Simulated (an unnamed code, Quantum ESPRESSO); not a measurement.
# 1T-HgF2, 1 layer: response to a perpendicular field, part 2 of 6

Wanted: polarisability and gap of 1T-HgF2, 1 layer against a perpendicular field.

Quantum ESPRESSO 7.5; plane-wave DFT, PBE, GBRV ultrasoft pseudopotentials; geometry and cross-check by the unnamed code with PAW datasets.

So far: Starting point; Geometry from the unnamed code.

**3. SCF with pw.x: no field**

The zero-field run is the reference. tefield and dipfield are on already, so that all runs share k-points and boundary.

Level of this step: plane-wave DFT, PBE, GBRV ultrasoft pseudopotentials (Quantum ESPRESSO 7.5).

The input, f0.in:

```
&control
  prefix = 'f0'
  outdir = './out'
  pseudo_dir = './pseudo'
  calculation = 'scf'
  tprnfor = .true.
  tefield = .true.
  dipfield = .true.
/
&system
  ibrav = 0
  nat = 3
  ntyp = 2
  ecutwfc = 40
  ecutrho = 200
  occupations = 'smearing'
  smearing = 'fd'
  degauss = 0.004
  edir = 3
  emaxpos = 0.97
  eopreg = 0.04
  eamp = 0.0
/
&electrons
  conv_thr = 1e-09
  mixing_beta = 0.4
  electron_maxstep = 120
  mixing_mode = 'plain'
/
ATOMIC_SPECIES
  F   18.9984  f_pbe_v1.4.uspp.F.UPF
  Hg  200.5920  hg_pbe_v1.uspp.F.UPF
CELL_PARAMETERS angstrom
  3.68803176833140 -0.00000000000000 0.00000000000000
  -1.84401588416570 3.19392920133904 0.00000000000000
  0.00000000000000 0.00000000000000 19.19257585780000
ATOMIC_POSITIONS crystal
  F   0.666666666667 0.333333333333 0.447919250587
  Hg  -0.000000000000 -0.000000000000 0.499999960498
  F   0.333333333333 0.666666666667 0.552080788914
K_POINTS automatic
  12 12 1 0 0 0
```

Launch:

```sh
$ OMP_NUM_THREADS=1 mpirun -n 4 pw.x -nk 4 -in f0.in > f0.out
```

What it wrote:

```text
Program PWSCF v.7.5 starts
[citation notice left out]

     Parallel version (MPI & OpenMP), running on       4 processor cores
     Number of MPI processes:                 4
     Threads/MPI process:                     1

     MPI processes distributed on     1 nodes
[...]
Current dimensions of program PWSCF are:
     Max number of different atomic species (ntypx) = 10
     Max number of k-points (npk) =  40000
     Max angular momentum in pseudopotentials (lmaxx) =  4
     Presently no symmetry can be used with electric field

     K-points division:     npool     =       4
     Subspace diagonalization in iterative solution of the eigenvalue problem:
     a serial algorithm will be used

     G-vector sticks info
     --------------------
     sticks:   dense  smooth     PW     G-vecs:    dense   smooth      PW
     Sum         673     535    169                72991    51897    9587

     Using Slab Decomposition

     bravais-lattice index     =            0
     lattice parameter (alat)  =       6.9694  a.u.
     unit-cell volume          =    1525.6321 (a.u.)^3
     number of atoms/cell      =            3
     number of atomic types    =            2
     number of electrons       =        26.00
     number of Kohn-Sham states=           17
     kinetic-energy cutoff     =      40.0000  Ry
     charge density cutoff     =     200.0000  Ry
     scf convergence threshold =      1.0E-09
     mixing beta               =       0.4000
     number of iterations used =            8  plain     mixing
     Exchange-correlation= SLA  PW   PBE  PBE
                           (   1   4   3   4   0   0   0)

     celldm(1)=   6.969370  celldm(2)=   0.000000  celldm(3)=   0.000000
     celldm(4)=   0.000000  celldm(5)=   0.000000  celldm(6)=   0.000000

     crystal axes: (cart. coord. in units of alat)
               a(1) = (   1.000000  -0.000000   0.000000 )
               a(2) = (  -0.500000   0.866025   0.000000 )
               a(3) = (   0.000000   0.000000   5.204016 )

     reciprocal axes: (cart. coord. in units 2 pi/alat)
               b(1) = (  1.000000  0.577350 -0.000000 )
               b(2) = (  0.000000  1.154701 -0.000000 )
               b(3) = ( -0.000000 -0.000000  0.192159 )

     PseudoPot. # 1 for F  read from file:
     ./pseudo/f_pbe_v1.4.uspp.F.UPF
     Pseudo is Ultrasoft, Zval =  7.0
     Generated by new atomic code, or converted to UPF format
     Using radial grid of  799 points,  4 beta functions with:
                l(1) =   0
                l(2) =   0
                l(3) =   1
                l(4) =   1
     Q(r) pseudized with  8 coefficients,  rinner =    0.950   0.950   0.950

     PseudoPot. # 2 for Hg read from file:
     ./pseudo/hg_pbe_v1.uspp.F.UPF
     Pseudo is Ultrasoft + core correction, Zval = 12.0
     Generated by new atomic code, or converted to UPF format
     Using radial grid of  985 points,  6 beta functions with:
                l(1) =   0
                l(2) =   0
                l(3) =   1
                l(4) =   1
                l(5) =   2
                l(6) =   2
     Q(r) pseudized with  8 coefficients,  rinner =    2.000   2.000   2.000
                                                       2.000   2.000

     atomic species   valence    mass     pseudopotential
     F                 7.00    18.99840     F ( 1.00)
     Hg               12.00   200.59200     Hg( 1.00)

     No symmetry found

   Cartesian axes

     site n.     atom                  positions (alat units)
         1        F      tau(   1) = (   0.5000000   0.2886751   2.3309789  )
         2        Hg     tau(   2) = (   0.0000000   0.0000000   2.6020077  )
         3        F      tau(   3) = (  -0.0000000   0.5773503   2.8730372  )

     number of k points=    74  Fermi-Dirac smearing, width (Ry)=  0.0040
                       cart. coord. in units 2pi/alat
        k(    1) = (   0.0000000   0.0000000   0.0000000), wk =   0.0138889
        k(    2) = (   0.0000000   0.0962250   0.0000000), wk =   0.0277778
        k(    3) = (   0.0000000   0.1924501   0.0000000), wk =   0.0277778
        k(    4) = (   0.0000000   0.2886751   0.0000000), wk =   0.0277778
        k(    5) = (   0.0000000   0.3849002   0.0000000), wk =   0.0277778
        k(    6) = (   0.0000000   0.4811252   0.0000000), wk =   0.0277778
        k(    7) = (   0.0000000  -0.5773503   0.0000000), wk =   0.0138889
        k(    8) = (   0.0833333   0.0481125   0.0000000), wk =   0.0277778
        k(    9) = (   0.0833333   0.1443376   0.0000000), wk =   0.0277778
        k(   10) = (   0.0833333   0.2405626   0.0000000), wk =   0.0277778
[...]
k(   74) = (  -0.5000000  -0.8660254   0.0000000), wk =   0.0138889

     Dense  grid:    72991 G-vectors     FFT dimensions: (  32,  32, 180)

     Smooth grid:    51897 G-vectors     FFT dimensions: (  30,  30, 150)

     Initial potential from superposition of free atoms

     starting charge      25.9999, renormalised to      26.0000

     negative rho (up, down):  3.509E-04 0.000E+00

     Adding external electric field

     Computed dipole along edir(3) :
        Dipole               -0.0000 Ry au,         -0.0000 Debye
        Dipole field         -0.0000 Ry au,

        Potential amp.        0.0000 Ry
        Total length         34.8180 bohr

     Starting wfcs are   17 randomized atomic wfcs

     Self-consistent Calculation

     iteration #  1     ecut=    40.00 Ry     beta= 0.40
     Davidson diagonalization with overlap
     ethr =  1.00E-02,  avg # of iterations =  6.4

     negative rho (up, down):  6.441E-05 0.000E+00

     Adding external electric field

     Computed dipole along edir(3) :
        Dipole               -0.0001 Ry au,         -0.0002 Debye
        Dipole field         -0.0000 Ry au,

        Potential amp.        0.0000 Ry
        Total length         34.8180 bohr

     total energy              =    -204.85452648 Ry
     estimated scf accuracy    <       0.50160842 Ry

     iteration #  2     ecut=    40.00 Ry     beta= 0.40
[...]
negative rho (up, down):  5.443E-05 0.000E+00

[...]
Dipole                0.0001 Ry au,          0.0002 Debye
[...]
total energy              =    -204.97977644 Ry
     estimated scf accuracy    <       0.07245053 Ry

     iteration #  3     ecut=    40.00 Ry     beta= 0.40
[...]
negative rho (up, down):  1.559E-04 0.000E+00

[...]
Dipole               -0.0001 Ry au,         -0.0004 Debye
[...]
total energy              =    -204.98764530 Ry
     estimated scf accuracy    <       0.00736515 Ry

     iteration #  4     ecut=    40.00 Ry     beta= 0.40
[...]
negative rho (up, down):  2.171E-04 0.000E+00

[...]
Dipole                0.0002 Ry au,          0.0005 Debye
[...]
total energy              =    -204.98812691 Ry
     estimated scf accuracy    <       0.00028052 Ry

     iteration #  5     ecut=    40.00 Ry     beta= 0.40
[...]
c_bands:  1 eigenvalues not converged
[...]
negative rho (up, down):  2.536E-04 0.000E+00

[...]
Dipole               -0.0007 Ry au,         -0.0018 Debye
[...]
total energy              =    -204.98818331 Ry
     estimated scf accuracy    <       0.00003417 Ry

     iteration #  6     ecut=    40.00 Ry     beta= 0.40
[...]
negative rho (up, down):  2.708E-04 0.000E+00

[...]
Dipole                0.0002 Ry au,          0.0005 Debye
[...]
total energy              =    -204.98819197 Ry
     estimated scf accuracy    <       0.00002082 Ry

     iteration #  7     ecut=    40.00 Ry     beta= 0.40
[...]
negative rho (up, down):  2.826E-04 0.000E+00

[...]
Dipole               -0.0001 Ry au,         -0.0002 Debye
[...]
total energy              =    -204.98819326 Ry
     estimated scf accuracy    <       0.00000216 Ry

     iteration #  8     ecut=    40.00 Ry     beta= 0.40
[...]
negative rho (up, down):  2.904E-04 0.000E+00

[...]
Dipole               -0.0000 Ry au,         -0.0000 Debye
[...]
total energy              =    -204.98819386 Ry
     estimated scf accuracy    <       0.00000024 Ry

     iteration #  9     ecut=    40.00 Ry     beta= 0.40
[...]
negative rho (up, down):  2.950E-04 0.000E+00

[...]
Dipole                0.0000 Ry au,          0.0000 Debye
[...]
total energy              =    -204.98819390 Ry
     estimated scf accuracy    <       0.00000003 Ry

     iteration # 10     ecut=    40.00 Ry     beta= 0.40
[...]
negative rho (up, down):  2.979E-04 0.000E+00

[...]
Dipole               -0.0000 Ry au,         -0.0000 Debye
[...]
total energy              =    -204.98819390 Ry
     estimated scf accuracy    <          1.4E-09 Ry

     iteration # 11     ecut=    40.00 Ry     beta= 0.40
[...]
negative rho (up, down):  3.022E-04 0.000E+00

[...]
Dipole                0.0000 Ry au,          0.0000 Debye
[...]
End of self-consistent calculation

          k = 0.0000 0.0000 0.0000 (  6367 PWs)   bands (ev):

   -26.4566 -26.0596 -10.7832 -10.7832 -10.2139  -9.2061  -9.2061  -7.6240
    -7.5495  -7.5495  -7.1777  -5.6370  -5.6370  -3.8700   0.7740   2.0760
     2.6897

          k = 0.0000 0.0962 0.0000 (  6450 PWs)   bands (ev):

   -26.4440 -26.0653 -10.7447 -10.7374 -10.1813  -9.2560  -9.2333  -7.9406
    -7.5429  -7.3230  -7.1445  -5.7413  -5.6645  -3.7028   0.9042   2.1732
     2.7983

          k = 0.0000 0.1925 0.0000 (  6464 PWs)   bands (ev):

   -26.4088 -26.0814 -10.6387 -10.6059 -10.1013  -9.3882  -9.2914  -8.2470
    -7.5522  -7.2425  -7.0705  -6.0067  -5.7280  -3.2452   1.2656   2.4618
     3.1410

          k = 0.0000 0.2887 0.0000 (  6496 PWs)   bands (ev):

   -26.3587 -26.1052 -10.4966 -10.4313 -10.0312  -9.4917  -9.3246  -8.4262
    -7.6372  -7.3752  -7.0349  -6.2838  -5.7843  -2.6119   1.7934   2.9209
     3.5414

          k = 0.0000 0.3849 0.0000 (  6534 PWs)   bands (ev):

   -26.3033 -26.1335 -10.4015 -10.3716  -9.8835  -9.4249  -9.2717  -8.4857
    -7.8260  -7.7256  -7.1250  -6.3936  -5.8044  -1.9434   2.3952   3.3113
     3.8963

          k = 0.0000 0.4811 0.0000 (  6508 PWs)   bands (ev):

   -26.2524 -26.1644 -10.5117 -10.3038  -9.6018  -9.2552  -9.1250  -8.4695
    -8.1896  -8.0682  -7.2732  -6.3824  -5.7984  -1.4008   2.6769   3.3506
     4.6286

[...]
the Fermi energy is    -4.6940 ev

!    total energy              =    -204.98819390 Ry
     estimated scf accuracy    <          5.6E-10 Ry
     smearing contrib. (-TS)   =      -0.00000000 Ry
     internal energy E=F+TS    =    -204.98819390 Ry

     The total energy is F=E-TS. E is the sum of the following terms:
     one-electron contribution =    -932.04875034 Ry
     hartree contribution      =     477.34010105 Ry
     xc contribution           =     -57.71149758 Ry
     ewald contribution        =     307.43195297 Ry
     electric field correction =       0.00000000 Ry

     convergence has been achieved in  11 iterations

     negative rho (up, down):  3.022E-04 0.000E+00

     Forces acting on atoms (cartesian axes, Ry/au):

     atom    1 type  1   force =     0.00000005    0.00000001   -0.00074137
     atom    2 type  2   force =    -0.00000013    0.00000003    0.00000412
     atom    3 type  1   force =     0.00000008   -0.00000004    0.00073724

     Total force =     0.001046     Total SCF correction =     0.000036

[...]
=------------------------------------------------------------------------------=
   JOB DONE.
=------------------------------------------------------------------------------=
[key lines of the parts left out:]
Dipole field          0.0000 Ry au,
```

Numbers from this step:

| Item | Value |
| --- | --- |
| free energy | -2789.0065 eV |
| Fermi energy | -4.694 eV |
| dipole along the normal | 0 e·Å |
| valence top, on the run's zero | -5.637 eV |
| conduction bottom, on the run's zero | -3.870 eV |
| gap by band count | 1.767 eV |

The run needed 11 iterations to bring the estimated error under 1e-09 Ry; the largest force on any atom, held or free, is 0.02 eV/Å.

**4. Potential by pp.x**

plot_num = 11 writes the bare and Hartree potential. It leaves out exchange and correlation, which fade slowly, so it flattens close to the surface.

The input, f0.pot.in:

```
&inputpp
  prefix = 'f0'
  outdir = './out'
  filplot = 'f0.pot.dat'
  plot_num = 11
/
```

Launch:

```sh
$ OMP_NUM_THREADS=1 mpirun -n 4 pp.x -in f0.pot.in > f0.pot.out
```

Read from the output:

* slope of the potential above: 7.81e-6 eV/Å
* upper vacuum line continued to the top atoms, over the valence top: 8.146 eV
* slope of the potential below: -7.89e-6 eV/Å
* lower vacuum line continued to the bottom atoms, over the valence top: 8.146 eV
* vacuum level at the upper face over the valence top of the mesh: 8.146 eV
* vacuum level at the lower face over the valence top of the mesh: 8.146 eV

The vacuum is flat to 0.1 meV/Å, so its level is well defined. Inside the slab the curve depends on the local part of the pseudopotentials; only the vacuum level has a meaning of its own.

[end of part 2 of 6]

[Logs are printed without paths, hosts, clocks, repeated set-up lines and the standing remarks that a program may print on its own settings, such as how far it seeks lower states.]

[Hosts, paths, dates, database ids (printed as entryN), source tags and the programs' standing remarks are cut or masked in the printed files.]

[Maps of the electrostatic potential energy from the unnamed code leave out the sawtooth potential of an applied field or a dipole correction, so their vacuum need not be flat; planar profiles and work functions include it.]
